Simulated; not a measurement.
# SnO2 (model cell, started as CdI2 type): from the cell to its phonons, part 2 of 2

How does SnO2 (model cell, started as CdI2 type) vibrate, and is this structure a minimum?

DFT PBE, scalar-relativistic, plane waves, PAW.

So far. Step 4 (Tight relaxation): The largest force component left is 0.043 meV/Å and the pressure is 0.002 GPa, within the tolerances set. The cell now holds 16.62 Å³/atom. Step 5 (Zone-centre response): Before it was imposed, the acoustic sum rule was missed by 2.2e-4 eV/Å² and the charge sum rule by 0.0012 e. Small misses are needed for a sound result but don't prove that mesh and cutoff are converged. The lowest optical mode is real, 379 cm⁻¹. The relaxed cell has a = 3.228, c = 5.524 Å (conventional setting).

The structure was built from a prototype and need not be the compound's stable phase.

## (6) Phonons on a q mesh

Stability and thermal properties need the whole zone. Linear response on a 3×3×2 q mesh gives force constants as far as a supercell of that size would, and the tensors from the zone-centre run are typed in so that the long-range dipole term is interpolated apart.

Input file input.yaml:

```yaml
crystal:
  lattice:
    - [3.2279749001, 0.0, 0.0]
    - [-1.6139874501, 2.7955082663, 0.0]
    - [0.0, 0.0, 5.5239656407]
  atoms:
    - { symbol: Sn, position: [0.0, 0.0, 0.0] }
    - { symbol: O, position: [0.3333333333, 0.6666666667, 0.1831356204] }
    - { symbol: O, position: [0.6666666667, 0.3333333333, 0.8168643796] }
kpoints:
  mp_grid: { grid: [9, 9, 6] }
hamiltonian:
  xc: pbe
scf:
  occupations: { method: fixed }
output:
  eigenvalues: true
phonons:
  method: dfpt
  qmesh: [3, 3, 2]
  temperatures: { t_max: 1000, t_step: 50 }
  qpath:
    path:
      - [[0.0, 0.0, 0.0], [0.5, 0.0, 0.0], [0.33333333, 0.33333333, 0.0], [0.0, 0.0, 0.0], [0.0, 0.0, 0.5], [0.5, 0.0, 0.5], [0.33333333, 0.33333333, 0.5], [0.0, 0.0, 0.5]]
      - [[0.5, 0.0, 0.5], [0.5, 0.0, 0.0]]
      - [[0.33333333, 0.33333333, 0.5], [0.33333333, 0.33333333, 0.0]]
    npoints: 10
  non_analytic_term:
    high_frequency_dielectric_tensor: [[4.0315, 0.0, 0.0], [0.0, 4.0315, 0.0], [0.0, 0.0, 2.2128]]
    born_effective_charges:
      - { species: Sn, tensor: [[4.5344, 0.0, 0.0], [0.0, 4.5344, 0.0], [0.0, 0.0, 1.6005]] }
      - { species: O, tensor: [[-2.2672, 0.0, 0.0], [0.0, -2.2672, 0.0], [0.0, 0.0, -0.8002]] }
      - { species: O, tensor: [[-2.2672, 0.0, 0.0], [0.0, -2.2672, 0.0], [0.0, 0.0, -0.8002]] }
    source: "zone-centre run at this cell"
```

Command:

```console
> dft run input.yaml --threads 4 --pin off --max-ram 7168MiB --backend cpu --events-out ev --progress --plain --runs-dir out
```

Wall time 91 s (4 threads of Arm Neoverse V2, shared host); peak memory 0.85 GiB; 5.9 min of CPU time.

Numbers from this step:

- sum-rule residual before enforcement: 1.12e-4 eV/Å²
- lowest frequency on the path: -1.999 cm⁻¹
- highest frequency on the path or at a solved wavevector: 586.3 cm⁻¹
- lowest mode on the q mesh (acoustic modes at Γ apart): 4.7 cm⁻¹

Frequencies (cm⁻¹) solved at each irreducible wavevector; negative means imaginary. Frequencies by wavevector, by row:

```
q in reciprocal lattice units  star  mode 1  mode 2  mode 3  mode 4  mode 5  mode 6  mode 7  mode 8  mode 9
                        0 0 0     1       0       0       0   379.5   379.5   429.9   429.9   474.6     478
                     0 0 -0.5     1     4.7     4.7    14.4     380     380   429.4   429.4   474.1   524.2
                   0 0.3333 0     6    72.5   135.8   228.6     351   390.9   450.7   473.5   505.2   566.2
                0 0.3333 -0.5     6    77.2   135.8   228.5   352.3     397   438.9   472.9   508.8   559.2
              0.3333 0.3333 0     2    89.2   233.1   233.1   388.2   388.2   404.2     514     514   538.5
           0.3333 0.3333 -0.5     2    96.7   233.1   233.1   381.3   381.3   406.5   515.5   515.5   537.4
```

Interpolated from a 3×3×2 q mesh, with the LO-TO term (at Γ the limit along the path; where Γ stands inside the path, tables give the limit on arrival). The phonon branches at the labelled points (cm⁻¹):

```csv
point,branch 1,branch 2,branch 3,branch 4,branch 5,branch 6,branch 7,branch 8,branch 9
Γ,0,0,0,380,430,430,474,478,586
halfway,50,108,193,358,401,458,460,497,576
M,92,160,250,345,396,433,490,513,554
halfway,90,193,247,374,384,419,505,511,548
K,89,233,233,388,388,404,514,514,538
halfway,56,135,207,375,395,427,470,514,568
Γ,0,0,0,380,430,430,474,478,586
halfway,3,3,10,380,380,430,430,474,524
A,5,5,14,380,380,429,429,474,524
halfway,54,107,194,359,406,447,458,509,554
L,101,162,249,348,400,421,490,512,555
halfway,98,193,246,375,384,410,505,510,548
H,97,233,233,381,381,406,516,516,537
halfway,61,135,208,376,402,415,467,524,551
A,5,5,14,380,380,429,429,474,524
jump to L,101,162,249,348,400,421,490,512,555
halfway,97,161,250,346,398,427,490,512,554
M,92,160,250,345,396,433,490,513,554
jump to H,97,233,233,381,381,406,516,516,537
halfway,93,233,233,385,385,405,515,515,538
K,89,233,233,388,388,404,514,514,538
```

The phonon density of states has structure finer than the step of the table below, so its rows give means over 20 cm⁻¹, whole bins alone (the curve runs from -2.5 to 588 cm⁻¹). Peaks (cm⁻¹: height): 92.5: 0.0410, 242.5: 0.0428, 377.5: 0.0517, 392.5: 0.0505, 432.5: 0.0378, 512.5: 0.0769, 552.5: 0.0506.

Tetrahedra on a 24×24×12 mesh, mean over bins of 5 cm-1. Interpolated from a 3×3×2 q mesh. The phonon density of states by wavenumber; means over each step:

wavenumber (cm⁻¹), phonon density of states (1/cm⁻¹/cell) and a bar:
```
       20     0.0055 ####
       40     0.0075 #####
       60     0.0105 ########
       80     0.0212 ###############
      100     0.0181 #############
      120     0.0062 ####
      140     0.0085 ######
      160     0.0133 ##########
      180     0.0105 ########
      200     0.0096 #######
      220     0.0103 ########
      240     0.0256 ###################
      260     0.0022 ##
      280     0.0000 
      300     0.0000 
      320     0.0000 
      340     0.0036 ###
      360     0.0227 #################
      380     0.0412 ##############################
      400     0.0307 ######################
      420     0.0310 #######################
      440     0.0216 ################
      460     0.0156 ###########
      480     0.0211 ###############
      500     0.0284 #####################
      520     0.0358 ##########################
      540     0.0154 ###########
      560     0.0287 #####################
```

The partial phonon density of states has structure finer than the step of the table below, so its rows give means over 20 cm⁻¹, whole bins alone (the curve runs from -12 to 614 cm⁻¹). Peaks (cm⁻¹: height): O 243.8: 0.00748, 389.4: 0.0399, 428.8: 0.0304, 511.4: 0.0523, 554.7: 0.0389; Sn 90.3: 0.0302, 165.1: 0.0128, 243.8: 0.0256, 420.9: 0.00487.

Phonopy on the run's constants, 21x21x11 mesh, Gaussian sigma 4.5 cm-1. Interpolated from a 3×3×2 q mesh. The partial phonon density of states by wavenumber; means over each step; values in 1/cm⁻¹/cell:

```csv
wavenumber (cm⁻¹),O,Sn
0,2.8e-4,0.00101
20,0.00114,0.00420
40,0.00155,0.00615
60,0.00175,0.00842
80,0.00241,0.0188
100,0.00163,0.0163
120,9.6e-4,0.00511
140,0.00121,0.00776
160,0.00130,0.0117
180,0.00109,0.00938
200,0.00118,0.00834
220,0.00176,0.00883
240,0.00527,0.0188
260,9.1e-4,0.00273
280,0,0
300,0,0
320,0,0
340,0.00403,9.3e-5
360,0.0210,0.00161
380,0.0373,0.00340
400,0.0273,0.00365
420,0.0264,0.00452
440,0.0190,0.00220
460,0.0150,8.2e-4
480,0.0202,0.00103
500,0.0286,9.5e-4
520,0.0331,9.8e-4
540,0.0156,6.6e-4
560,0.0258,0.00181
580,0.00409,7.3e-4
600,6.7e-5,1.5e-5
```

Symmetry leaves 6 wavevectors to solve. The lowest mode among them, the acoustic zeros apart, lies at q = (0, 0, -0.5) and is real, 4.7 cm⁻¹.

## (7) Isotope substitution, element O, natural mass 15.999 amu

An isotope changes the mass and not the force constants, so no new electronic calculation is needed; the shifts show which modes move this element.

The same force constants with the mass of O changed from 15.999 to 17.999 u (phonopy, no LO-TO term). Both lists are sorted by frequency; levels can cross, so a row need not hold one and the same mode. Modes under 3 cm⁻¹ are left out. Isotope shifts, by row:

| q | rank | natural mass (cm⁻¹) | changed mass (cm⁻¹) |
| --- | --- | --- | --- |
| 0 0 0 | 4 | 379.5 | 362.5 |
| 0 0 0 | 5 | 379.5 | 362.5 |
| 0 0 0 | 6 | 429.9 | 405.3 |
| 0 0 0 | 7 | 429.9 | 405.3 |
| 0 0 0 | 8 | 474.6 | 447.4 |
| 0 0 0 | 9 | 478 | 456.6 |
| 0 0 -0.5 | 1 | 4.7 | 4.64 |
| 0 0 -0.5 | 2 | 4.7 | 4.64 |
| 0 0 -0.5 | 3 | 14.39 | 14.21 |
| 0 0 -0.5 | 4 | 380 | 363 |
| 0 0 -0.5 | 5 | 380 | 363 |
| 0 0 -0.5 | 6 | 429.4 | 404.8 |
| 0 0 -0.5 | 7 | 429.4 | 404.8 |
| 0 0 -0.5 | 8 | 474.1 | 446.9 |
| 0 0 -0.5 | 9 | 524.2 | 500.8 |
| 0 0.3333 0 | 1 | 72.51 | 71.91 |
| 0 0.3333 0 | 2 | 135.8 | 134.8 |
| 0 0.3333 0 | 3 | 228.6 | 225.4 |
| 0 0.3333 0 | 4 | 351 | 332.1 |
| 0 0.3333 0 | 5 | 390.9 | 371.8 |
| 0 0.3333 0 | 6 | 450.7 | 428 |
| 0 0.3333 0 | 7 | 473.5 | 448 |
| 0 0.3333 0 | 8 | 505.2 | 476.4 |
| 0 0.3333 0 | 9 | 566.2 | 536.9 |
| 0 0.3333 -0.5 | 1 | 77.19 | 76.51 |
| 0 0.3333 -0.5 | 2 | 135.8 | 134.8 |
| 0 0.3333 -0.5 | 3 | 228.5 | 225.3 |
| 0 0.3333 -0.5 | 4 | 352.3 | 333.3 |
| 0 0.3333 -0.5 | 5 | 397 | 378.1 |
| 0 0.3333 -0.5 | 6 | 438.9 | 417 |
| 0 0.3333 -0.5 | 7 | 472.9 | 447.5 |
| 0 0.3333 -0.5 | 8 | 508.8 | 479.7 |
| 0 0.3333 -0.5 | 9 | 559.2 | 529.7 |

A mode of this element alone would shift by -5.72 %. The highest zone-centre frequency without the field goes from 478.0 to 456.6 cm⁻¹ (-4.5 %). The product of the frequency ratios over all optical modes at Γ is 0.730; the product rule, (m/m′)^(3k/2) (M′/M)^(3/2) with k = 2 such atoms and M the mass of the cell, gives 0.730.

## (8) Another isotope, element Sn, natural mass 118.71 amu

The same for Sn, from 118.71 to 123.91 u.

The same force constants with the mass of Sn changed from 118.710 to 123.905 u (phonopy, no LO-TO term). Both lists are sorted by frequency; levels can cross, so a row need not hold one and the same mode. Modes under 3 cm⁻¹ are left out. Isotope shifts, by row:

| q | rank | natural mass (cm⁻¹) | changed mass (cm⁻¹) |
| --- | --- | --- | --- |
| 0 0 0 | 4 | 379.5 | 377.8 |
| 0 0 0 | 5 | 379.5 | 377.8 |
| 0 0 0 | 6 | 429.9 | 429.9 |
| 0 0 0 | 7 | 429.9 | 429.9 |
| 0 0 0 | 8 | 474.6 | 474.6 |
| 0 0 0 | 9 | 478 | 475.9 |
| 0 0 -0.5 | 1 | 4.7 | 4.62 |
| 0 0 -0.5 | 2 | 4.7 | 4.62 |
| 0 0 -0.5 | 3 | 14.39 | 14.15 |
| 0 0 -0.5 | 4 | 380 | 378.3 |
| 0 0 -0.5 | 5 | 380 | 378.3 |
| 0 0 -0.5 | 6 | 429.4 | 429.4 |
| 0 0 -0.5 | 7 | 429.4 | 429.4 |
| 0 0 -0.5 | 8 | 474.1 | 474.1 |
| 0 0 -0.5 | 9 | 524.2 | 521.9 |
| 0 0.3333 0 | 1 | 72.51 | 71.18 |
| 0 0.3333 0 | 2 | 135.8 | 133.2 |
| 0 0.3333 0 | 3 | 228.6 | 224.7 |
| 0 0.3333 0 | 4 | 351 | 350.6 |
| 0 0.3333 0 | 5 | 390.9 | 389.7 |
| 0 0.3333 0 | 6 | 450.7 | 449.6 |
| 0 0.3333 0 | 7 | 473.5 | 472.9 |
| 0 0.3333 0 | 8 | 505.2 | 505.2 |
| 0 0.3333 0 | 9 | 566.2 | 565.2 |
| 0 0.3333 -0.5 | 1 | 77.19 | 75.78 |
| 0 0.3333 -0.5 | 2 | 135.8 | 133.2 |
| 0 0.3333 -0.5 | 3 | 228.5 | 224.7 |
| 0 0.3333 -0.5 | 4 | 352.3 | 351.9 |
| 0 0.3333 -0.5 | 5 | 397 | 395.6 |
| 0 0.3333 -0.5 | 6 | 438.9 | 437.7 |
| 0 0.3333 -0.5 | 7 | 472.9 | 472.4 |
| 0 0.3333 -0.5 | 8 | 508.8 | 508.8 |
| 0 0.3333 -0.5 | 9 | 559.2 | 558.3 |

A mode of this element alone would shift by -2.12 %. The highest zone-centre frequency without the field goes from 478.0 to 475.9 cm⁻¹ (-0.4 %). The product of the frequency ratios over all optical modes at Γ is 0.987; the product rule, (m/m′)^(3k/2) (M′/M)^(3/2) with k = 1 such atoms and M the mass of the cell, gives 0.987.

## (9) Summary of results

```json
{
 "space group after relaxation (within 0.01 Å)": "P-3m1",
 "volume per atom": "16.6 Å³",
 "gap on the k-mesh": "2.30 eV",
 "highest optical mode at the zone centre (no LO-TO term)": "478 cm⁻¹",
 "top of the zone-centre spectrum with the field": "586 cm⁻¹",
 "lowest optical zone-centre mode": "379 cm⁻¹",
 "mean high-frequency dielectric constant": "3.43",
 "mean static dielectric constant": "7.30",
 "largest Born charge (third of the trace)": "3.56 e",
 "lowest mode on the q mesh (acoustic modes at Γ apart)": "4.7 cm⁻¹",
 "highest frequency on the path or at a solved wavevector": "586 cm⁻¹",
 "imaginary modes on the 3×3×2 q mesh": "none"
}
```

What this shows: The structure is a minimum as far as tested: no mode is imaginary at the 6 irreducible wavevectors of the 3×3×2 mesh, and the softest away from the acoustic zeros lies at 5 cm⁻¹. Without the field, the optical modes at Γ span 379 to 478 cm⁻¹. The highest mode in this list at Γ, 478.0 cm⁻¹, is mostly motion of O (79 % of the kinetic energy). With the macroscopic field of the longitudinal modes the top of the zone-centre spectrum lies at 586 cm⁻¹, against 478 cm⁻¹ without it. Lattice motion raises the mean dielectric constant from 3.425 to 7.299. The strongest infrared line is at 380 cm⁻¹. Averaged over orientations, the strongest Raman line at 532 nm and 300 K is at 474 cm⁻¹. The tensors are the static, non-resonant ones, while 532 nm light (2.33 eV) lies above the computed gap. The program warns that the interpolation holds no quadrupole term, so branches close to Γ can be off in this crystal. Spin-orbit coupling is left out, which can matter for the heavy elements here. The starting cell was built on a prototype and not taken from a measurement, so the phase need not exist. These are harmonic frequencies at zero temperature: anharmonic shifts, linewidths and thermal expansion are left out.

[Logs are printed without paths, hosts, clocks, repeated set-up lines and the standing remarks that a program may print on its own settings, such as how far it seeks lower states.]

[Hosts, paths, dates, database ids (printed as entryN), source tags and the programs' standing remarks are cut or masked in the printed files.]
